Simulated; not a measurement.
Records of electronic-structure calculations.

### Angle-resolved view of CdI2 on SnS2

The cell holds 21 atoms: 6 I, 3 Cd, 8 S and 4 Sn. Cell: a = 7.428 Å, b = 7.428 Å, c = 23.528 Å, α = 90.0°, β = 90.0°, γ = 120.0°. It derives from CdI2 and SnS2. How the cell was made: stack; lower: SnS2; upper: CdI2; cells lower: 4; cells upper: 3; strain percent: 1.01.; then relaxed. Regions: upper, 9 atoms (6 I and 3 Cd); lower, 12 atoms (8 S and 4 Sn). Vacuum lies along c.

| Item | Value |
| --- | --- |
| method | DFT, PBE, plane-wave PAW, default files, scalar-relativistic |
| program | unnamed code |
| settings of one run | cutoff 420 eV, 6×6×1 k-mesh, Fermi-Dirac occupations, smearing width 0.02 eV, photon energies (21.2, 60, 1486.7, 8047.8) eV, gaussian fwhm 0.45 eV, lorentzian fwhm at zero 0.2 eV, lorentzian slope 0.03 eV per eV, sample temperature 77 K, light linear, analyser angle 54.7 deg from the beam (unpolarised) or the polarisation (linear), emission gaussian fwhm 0.2 eV, emission angle 30 deg from the normal, DOS method Gaussian, spectral half width 0.1 eV, supercell matrix ([2, 1, 0], [-1, 1, 0], [0, 0, 1]), paw, dipole on, PAW set soft 2 |
| cost | 4 runs, 18 min in all on 4 threads of Arm Neoverse V1, shared host (the runs of this entry) |
| notes | The program’s warnings: xc potential rough in thin density. Spin–orbit coupling is left out, which matters for the heavy atoms here. Semilocal Kohn–Sham gaps are too small. |
| least gap of the main run, on its meshes and path | 1.18 eV |
| ionisation potential, upper and lower face | 6.38 and 6.46 eV |
| strongest listed peak within 13 eV of the zero, at 1486.7 eV | 7.3 eV binding, mostly Cd 4d |
| strongest listed peak within 13 eV of the zero, at 21.2 eV | 0.4 eV binding, mostly I 5p |
| Cd 4d centre of the filled part | -7.25 eV (10.0 states an atom) |

CdI2 on SnS2 has a gap of 1.18 eV. At 21.2 eV the valence spectrum has its highest listed peaks within 9.75 eV at 0.4 eV (I 5p), 3.4 eV (I 5p) and 7.3 eV (Cd 4d).

[Hosts, paths, dates, database ids (printed as entryN), source tags and the programs' standing remarks are cut or masked in the printed files.]

[Maps of the electrostatic potential energy from the program leave out the sawtooth potential of an applied field or a dipole correction, so their vacuum need not be flat; work functions include it.]
